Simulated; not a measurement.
# Phonons of Zr2W in the C11b ordering, part 2 of 4

Question: is the lattice of Zr2W in the C11b ordering stable, and if so, what are its coupling constant and resistivity?

DFT PBEsol, scalar-relativistic, plane waves, PAW.

So far. Step 2 (Rough relaxation): The largest force is now 0.029 eV/Å and the largest stress component 0.20 GPa.

The structure was built from a prototype and need not be the compound's stable phase.

**3. Relaxation**

Lattice constant and positions set the bands and the force constants, so the cell is relaxed first.

Input file input.yaml:

```yaml
crystal:
  lattice:
    - [3.3721497308, 0.0, 1.6232e-06]
    - [0.0, 3.3721497308, 1.6232e-06]
    - [1.6860723845, 1.6860723845, 5.1540025107]
  atoms:
    - { symbol: W, position: [0.0, 0.0, 0.0] }
    - { symbol: Zr, position: [0.652113292, 0.652113292, 0.695773416] }
    - { symbol: Zr, position: [0.347886708, 0.347886708, 0.304226584] }
kpoints:
  mp_grid: { grid: [10, 10, 10] }
hamiltonian:
  xc: pbesol
scf:
  occupations: { method: gaussian, width: 0.1 }
output:
  forces: true
  stress: true
  eigenvalues: true
  write_density: true
  write_potential: true
  elf: true
  volumetric_format: npy
relax:
  adjacent_minimum: "off"
  f_tol: 0.005
  max_steps: 80
  cell: { stress_tol: 0.05 }
```

The run is started by

```
$ dft run input.yaml --threads 4 --pin off --max-ram 8192MiB --backend cpu --events-out ev --progress --plain --runs-dir out
```

Numbers of over 12 decimals in the logs are rounded to 6 here.

Log:

```text
[the first part of the log is left out]
  E_paw        = -14237.198326  (= ΣΔE_a)
  E_vpaw       = -291.439998  (= ΣTr[D̂ρ^β])
  E_aug_tail   = -0.000017  (compensation charges beyond the density's cutoff)
  E_ewald      = -3690.017453
  E_core_change = 0.553233  (= ΣΔE_core)
  E_smearing   = -0.023860  (= −TS)
  E_closure    = 0.000000  (closes the sum)
  Σ components = -18513.446031   (vs F -18513.446031, Δ=0.00e0)
--- Forces (eV/Å), atoms counted from 1 ---
  atom   1  W      0.00000000    -0.00000000     0.00000000
  atom   2  Zr     0.00000000     0.00000000    -0.00313612
  atom   3  Zr    -0.00000000    -0.00000000     0.00313612
  max |Σ_I F_I| component: 6.76e-19 eV/Å
--- Stress (GPa, compression-positive) ---
       -0.019300       0.000000      -0.000000
        0.000000      -0.019300      -0.000000
       -0.000000      -0.000000       0.007061
  P = ⅓ Tr σ = -0.0105 GPa (-0.105 kbar)
--- Band table (eV; the first three rows and the last of 102) ---
[...]
--- Relaxed structure (4 steps of the walk, 4 accepted, 1 SCFs on fresh bases) ---
[...]
cell:  # Å, volume = 58.6601 Å³
    - [3.347126, -3.8776558781537715e-13, 1.6111538245595802e-6]
    - [-3.877655878133147e-13, 3.347126, 1.6111538245552954e-6]
    - [1.673560, 1.673560, 5.235990]
  atoms:
    - { symbol: W, position: [0, 0, 0] }
    - { symbol: Zr, position: [0.651417, 0.651417, 0.697167] }
    - { symbol: Zr, position: [0.348583, 0.348583, 0.302833] }
```

Run time: 8.1 s. Hardware: 4 threads of Intel Xeon Platinum 8375C at 2.90GHz (Ice Lake), shared host; peak memory 0.51 GiB.

Step by step:

| step | energy less that of the first step (eV) | largest force component (eV/Å) | pressure (GPa) | volume (Å³) |
| --- | --- | --- | --- | --- |
| 1 | 0.0000 | 0.0299 | -0.17 | 58.61 |
| 2 | -0.0045 | 0.0474 | 0.44 | 58.52 |
| 3 | -0.0047 | 0.0335 | -0.30 | 58.76 |
| 4 | -0.0049 | 0.0033 | -0.01 | 58.66 |
| 5 | -0.0049 | 0.0031 | -0.01 | 58.66 |

The log counts 1 steps on a newly chosen plane-wave basis, not all of them marked here; energy and pressure can jump at such steps.

| conventional cell, symmetrised | before | after | change |
| --- | --- | --- | --- |
| a (Å) | 3.372 | 3.347 | -0.7 % |
| b (Å) | 3.372 | 3.347 | -0.7 % |
| c (Å) | 10.308 | 10.472 | +1.6 % |
| volume (Å³/atom) | 19.54 | 19.55 | +0.1 % |

The relaxed structure:

```xyz
3
Lattice="3.3471 0.0000 0.0000 0.0000 3.3471 0.0000 1.6736 1.6736 5.2360" Properties=species:S:1:pos:R:3 pbc="T T T"
W     0.0000    0.0000    0.0000
Zr    3.3471    3.3471    3.6504
Zr    1.6736    1.6736    1.5856
```

This step gave:

| Quantity | Value |
| --- | --- |
| pressure | -0.01051 GPa |
| volume per atom | 19.55 Å³ |

Valence density in the ac plane of the conventional cell at fractional y = 0.000, with atoms of W and Zr within 0.2 Å of it. It is the smooth field of the valence electrons, not physical close to the nuclei.

Values in e/Å³, 24 rows by 14 columns, each cell a mean:
```
4.8 4.9 3.5 1.6 0.6 0.3 0.2 0.2 0.3 0.3 0.8 2.1 4.2 4.9
2.3 2.0 1.2 0.6 0.4 0.3 0.2 0.2 0.2 0.3 0.4 0.8 1.5 2.1
0.4 0.4 0.3 0.3 0.2 0.2 0.2 0.2 0.2 0.2 0.2 0.3 0.3 0.4
0.2 0.2 0.2 0.2 0.2 0.2 0.2 0.2 0.2 0.2 0.2 0.2 0.2 0.2
0.2 0.2 0.2 0.2 0.2 0.2 0.2 0.2 0.2 0.2 0.2 0.2 0.2 0.2
0.3 0.3 0.2 0.2 0.2 0.2 0.2 0.2 0.2 0.2 0.2 0.2 0.3 0.3
2.0 1.7 1.1 0.5 0.3 0.2 0.2 0.2 0.2 0.2 0.3 0.7 1.3 1.8
3.7 3.9 3.0 1.5 0.5 0.2 0.2 0.2 0.2 0.3 0.7 1.9 3.5 3.9
3.4 3.9 3.3 1.7 0.6 0.3 0.2 0.2 0.2 0.3 0.8 2.2 3.7 3.8
3.0 2.7 1.7 0.8 0.4 0.2 0.2 0.2 0.2 0.3 0.5 1.1 2.1 2.8
0.6 0.6 0.4 0.3 0.3 0.2 0.2 0.2 0.2 0.2 0.3 0.3 0.5 0.6
0.2 0.2 0.2 0.2 0.2 0.2 0.2 0.2 0.2 0.2 0.2 0.2 0.2 0.2
0.3 0.3 0.2 0.2 0.2 0.2 0.2 0.2 0.2 0.2 0.2 0.2 0.2 0.3
1.3 1.1 0.7 0.4 0.3 0.2 0.2 0.2 0.2 0.2 0.3 0.5 0.8 1.2
3.7 3.5 2.5 1.2 0.5 0.2 0.2 0.2 0.2 0.3 0.6 1.5 2.9 3.6
3.3 3.9 3.4 1.8 0.6 0.3 0.2 0.2 0.2 0.3 0.9 2.3 3.8 3.7
3.6 3.4 2.3 1.1 0.4 0.2 0.2 0.2 0.2 0.3 0.6 1.4 2.7 3.5
1.0 0.9 0.6 0.3 0.2 0.2 0.2 0.2 0.2 0.2 0.2 0.4 0.7 0.9
0.2 0.2 0.2 0.2 0.2 0.2 0.2 0.2 0.2 0.2 0.2 0.2 0.2 0.2
0.2 0.2 0.2 0.2 0.2 0.2 0.2 0.2 0.2 0.2 0.2 0.2 0.2 0.2
0.2 0.2 0.2 0.2 0.2 0.2 0.2 0.2 0.2 0.2 0.2 0.2 0.2 0.2
0.7 0.6 0.5 0.3 0.3 0.2 0.2 0.2 0.2 0.2 0.3 0.4 0.5 0.7
3.8 3.3 2.1 1.0 0.4 0.3 0.2 0.2 0.2 0.3 0.5 1.3 2.6 3.5
4.4 5.0 4.1 1.9 0.7 0.3 0.2 0.2 0.3 0.4 0.9 2.5 4.7 4.9
```
Columns run along a (3.3 Å), rows up along c (10.5 Å), edges of the conventional cell, whose origin can differ from the input's. Atoms in or near the plane, at fractional coordinates: W at (0.00, 0.00), Zr at (0.00, 0.35), Zr at (0.00, 0.65).

Electrostatic potential energy in the ac plane of the conventional cell at fractional y = 0.000, with atoms of W and Zr within 0.2 Å of it. With pseudopotentials it is smooth inside the atoms' cores, unlike the true potential.

Ten even steps from '_' (-56 eV) to '@' (19 eV), each cell a mean:
```
__..--++%%@@@@@@@@@@##==::..
==++**%%@@@@@@@@@@@@%%##**==
%%@@@@@@@@@@@@@@@@@@@@@@@@%%
@@@@@@@@@@@@@@@@@@@@@@@@@@@@
@@@@@@@@@@@@@@@@@@@@@@@@@@@@
%%%%@@@@@@@@@@@@@@@@@@@@@@%%
==++**%%@@@@@@@@@@@@%%##**++
____::++%%@@@@@@@@%%##==..__
____..++##@@@@@@@@%%##==..__
::--++##%%@@@@@@@@@@%%**==::
##%%%%@@@@@@@@@@@@@@@@@@%%%%
@@@@@@@@@@@@@@@@@@@@@@@@@@@@
@@@@@@@@@@@@@@@@@@@@@@@@@@@@
****##%%@@@@@@@@@@@@@@%%##**
__..--**%%@@@@@@@@@@##++::..
____..++##@@@@@@@@%%##==____
....==**%%@@@@@@@@@@%%++--..
**##%%%%@@@@@@@@@@@@@@%%####
@@@@@@@@@@@@@@@@@@@@@@@@@@@@
@@@@@@@@@@@@@@@@@@@@@@@@@@@@
@@@@@@@@@@@@@@@@@@@@@@@@@@@@
####%%@@@@@@@@@@@@@@@@@@%%##
::--++##%%@@@@@@@@@@%%**==--
____::==##@@@@@@@@%%##==..__
```
Columns run along a (3.3 Å; values clipped at the 3rd and 97th percentile), rows up along c (10.5 Å), edges of the conventional cell, whose origin can differ from the input's. Atoms in or near the plane, at fractional coordinates: W at (0.00, 0.00), Zr at (0.00, 0.35), Zr at (0.00, 0.65).

ELF in the ac plane of the conventional cell at fractional y = 0.000, with atoms of W and Zr within 0.2 Å of it. It is the smooth field of the valence electrons, not physical close to the nuclei.

Values, 24 rows by 14 columns, each cell a mean:
```
0.43 0.56 0.64 0.45 0.24 0.25 0.39 0.46 0.36 0.22 0.28 0.52 0.65 0.52
0.50 0.49 0.41 0.31 0.30 0.38 0.46 0.48 0.44 0.35 0.30 0.35 0.45 0.49
0.23 0.25 0.31 0.38 0.43 0.43 0.40 0.39 0.41 0.43 0.41 0.36 0.29 0.24
0.45 0.46 0.49 0.49 0.45 0.37 0.31 0.29 0.32 0.39 0.46 0.49 0.48 0.46
0.37 0.38 0.41 0.42 0.41 0.38 0.35 0.34 0.36 0.40 0.42 0.42 0.40 0.38
0.21 0.20 0.19 0.21 0.28 0.38 0.44 0.46 0.43 0.35 0.25 0.20 0.19 0.20
0.67 0.64 0.52 0.33 0.20 0.25 0.36 0.41 0.33 0.21 0.22 0.38 0.57 0.65
0.48 0.62 0.76 0.63 0.32 0.17 0.23 0.29 0.21 0.19 0.40 0.70 0.75 0.59
0.30 0.53 0.74 0.64 0.33 0.17 0.24 0.30 0.22 0.20 0.42 0.70 0.69 0.45
0.72 0.72 0.63 0.41 0.23 0.26 0.37 0.43 0.35 0.24 0.28 0.48 0.67 0.71
0.30 0.28 0.23 0.24 0.32 0.42 0.48 0.49 0.46 0.39 0.29 0.24 0.25 0.29
0.17 0.21 0.31 0.42 0.48 0.49 0.47 0.46 0.47 0.49 0.47 0.39 0.27 0.20
0.15 0.18 0.25 0.35 0.43 0.48 0.48 0.47 0.48 0.47 0.41 0.31 0.21 0.16
0.51 0.47 0.36 0.26 0.26 0.36 0.45 0.48 0.43 0.32 0.24 0.27 0.40 0.49
0.63 0.70 0.72 0.53 0.28 0.22 0.32 0.38 0.29 0.20 0.32 0.61 0.75 0.69
0.22 0.48 0.74 0.66 0.35 0.16 0.22 0.27 0.20 0.19 0.44 0.72 0.69 0.40
0.67 0.74 0.74 0.55 0.26 0.18 0.27 0.32 0.24 0.19 0.34 0.62 0.75 0.71
0.48 0.44 0.33 0.22 0.21 0.30 0.41 0.46 0.39 0.26 0.20 0.25 0.37 0.45
0.19 0.20 0.23 0.28 0.34 0.40 0.42 0.42 0.41 0.38 0.32 0.27 0.22 0.20
0.46 0.48 0.49 0.48 0.44 0.37 0.32 0.31 0.33 0.39 0.45 0.49 0.49 0.47
0.35 0.38 0.43 0.46 0.44 0.38 0.33 0.31 0.34 0.41 0.46 0.46 0.42 0.37
0.26 0.27 0.29 0.33 0.38 0.42 0.44 0.44 0.44 0.42 0.37 0.31 0.27 0.26
0.59 0.61 0.54 0.37 0.27 0.33 0.44 0.48 0.42 0.29 0.27 0.42 0.58 0.61
0.21 0.42 0.62 0.47 0.22 0.22 0.36 0.44 0.33 0.19 0.28 0.54 0.60 0.35
```
Columns run along a (3.3 Å), rows up along c (10.5 Å), edges of the conventional cell, whose origin can differ from the input's. Atoms in or near the plane, at fractional coordinates: W at (0.00, 0.00), Zr at (0.00, 0.35), Zr at (0.00, 0.65).

The largest force is now 0.0031 eV/Å and the largest stress component 0.019 GPa.

**4. Tight relaxation**

Residual forces and stress shift phonon frequencies, so the cell is relaxed again, with tight thresholds and the mesh and smearing of this input.

Input file input.yaml:

```yaml
crystal:
  lattice:
    - [3.3471257548, 0.0, 1.6112e-06]
    - [0.0, 3.3471257548, 1.6112e-06]
    - [1.6735603571, 1.6735603571, 5.2359903683]
  atoms:
    - { symbol: W, position: [0.0, 0.0, 0.0] }
    - { symbol: Zr, position: [0.6514166027, 0.6514166027, 0.6971667946] }
    - { symbol: Zr, position: [0.3485833973, 0.3485833973, 0.3028332054] }
kpoints:
  mp_grid: { grid: [8, 8, 8] }
hamiltonian:
  xc: pbesol
scf:
  occupations: { method: methfessel_paxton, width: 0.2 }
output:
  forces: true
  stress: true
  eigenvalues: true
relax:
  adjacent_minimum: "off"
  f_tol: 0.001
  max_steps: 60
  cell: { stress_tol: 0.01 }
```

Log:

```text
[the first part of the log is left out]
  E_paw        = -14237.193503  (= ΣΔE_a)
  E_vpaw       = -291.432824  (= ΣTr[D̂ρ^β])
  E_aug_tail   = -0.000017  (compensation charges beyond the density's cutoff)
  E_ewald      = -3688.758645
  E_core_change = 0.553233  (= ΣΔE_core)
  E_smearing   = -0.002473  (= −TS)
  E_closure    = -0.000000  (closes the sum)
  Σ components = -18513.446762   (vs F -18513.446762, Δ=0.00e0)
--- Forces (eV/Å), atoms counted from 1 ---
  atom   1  W      0.00000000    -0.00000000     0.00000000
[...]
0.000000       0.000000       0.004519
  P = ⅓ Tr σ = 0.0062 GPa (0.062 kbar)
--- Band table (eV; the first three rows and the last of 59) ---
[...]
--- Relaxed structure (5 steps of the walk, 4 accepted, 1 SCFs on fresh bases) ---
[...]
cell:  # Å, volume = 58.6960 Å³
    - [3.356577, -3.8886538472063296e-13, 1.6157049089743615e-6]
    - [-3.888653847197852e-13, 3.356577, 1.6157049089725948e-6]
    - [1.678286, 1.678286, 5.209732]
  atoms:
    - { symbol: W, position: [0, 0, 0] }
    - { symbol: Zr, position: [0.651074, 0.651074, 0.697853] }
    - { symbol: Zr, position: [0.348926, 0.348926, 0.302147] }
```

It took 5.9 s on 4 threads; peak memory 0.5 GiB.

Step by step:

| step | energy less that of the first step (eV) | largest force component (eV/Å) | pressure (GPa) | volume (Å³) |
| --- | --- | --- | --- | --- |
| 1 | 0.0000 | 0.0763 | -0.04 | 58.66 |
| 2 | 0.0028 | 0.2236 | 0.19 | 58.87 |
| 3 | -0.0010 | 0.0012 | -0.01 | 58.72 |
| 4 | -0.0010 | 0.0036 | 0.00 | 58.71 |
| 5 | -0.0010 | 0.0002 | 0.01 | 58.70 |
| 6 | -0.0011 | 0.0002 | 0.01 | 58.70 |

The log counts 1 steps on a newly chosen plane-wave basis, not all of them marked here; energy and pressure can jump at such steps. Relaxation step 2 was tried and not accepted.

| conventional cell, symmetrised | before | after | change |
| --- | --- | --- | --- |
| a (Å) | 3.347 | 3.357 | +0.3 % |
| b (Å) | 3.347 | 3.357 | +0.3 % |
| c (Å) | 10.472 | 10.419 | -0.5 % |
| volume (Å³/atom) | 19.55 | 19.57 | +0.1 % |

The relaxed structure:

```cif
data_structure
_symmetry_space_group_name_H-M 'P 1'
_symmetry_Int_Tables_number 1
_cell_length_a 3.3566
_cell_length_b 3.3566
_cell_length_c 5.7249
_cell_angle_alpha 72.953
_cell_angle_beta 72.953
_cell_angle_gamma 90.000
_cell_volume 58.70
loop_
_atom_site_label
_atom_site_type_symbol
_atom_site_fract_x
_atom_site_fract_y
_atom_site_fract_z
_atom_site_occupancy
W1 W 0.00000 0.00000 0.00000 1
Zr2 Zr 0.65107 0.65107 0.69785 1
Zr3 Zr 0.34893 0.34893 0.30215 1
```

Numbers from this step:

```
pressure        : 0.006162 GPa
volume per atom : 19.57 Å³
```

The largest force is now 2.1e-4 eV/Å and the largest stress component 0.0070 GPa, small enough for phonons.

[end of part 2 of 4]

[Logs are printed without paths, hosts, clocks, repeated set-up lines and the standing remarks that a program may print on its own settings, such as how far it seeks lower states.]

[Hosts, paths, dates, database ids (printed as entryN), source tags and the programs' standing remarks are cut or masked in the printed files.]
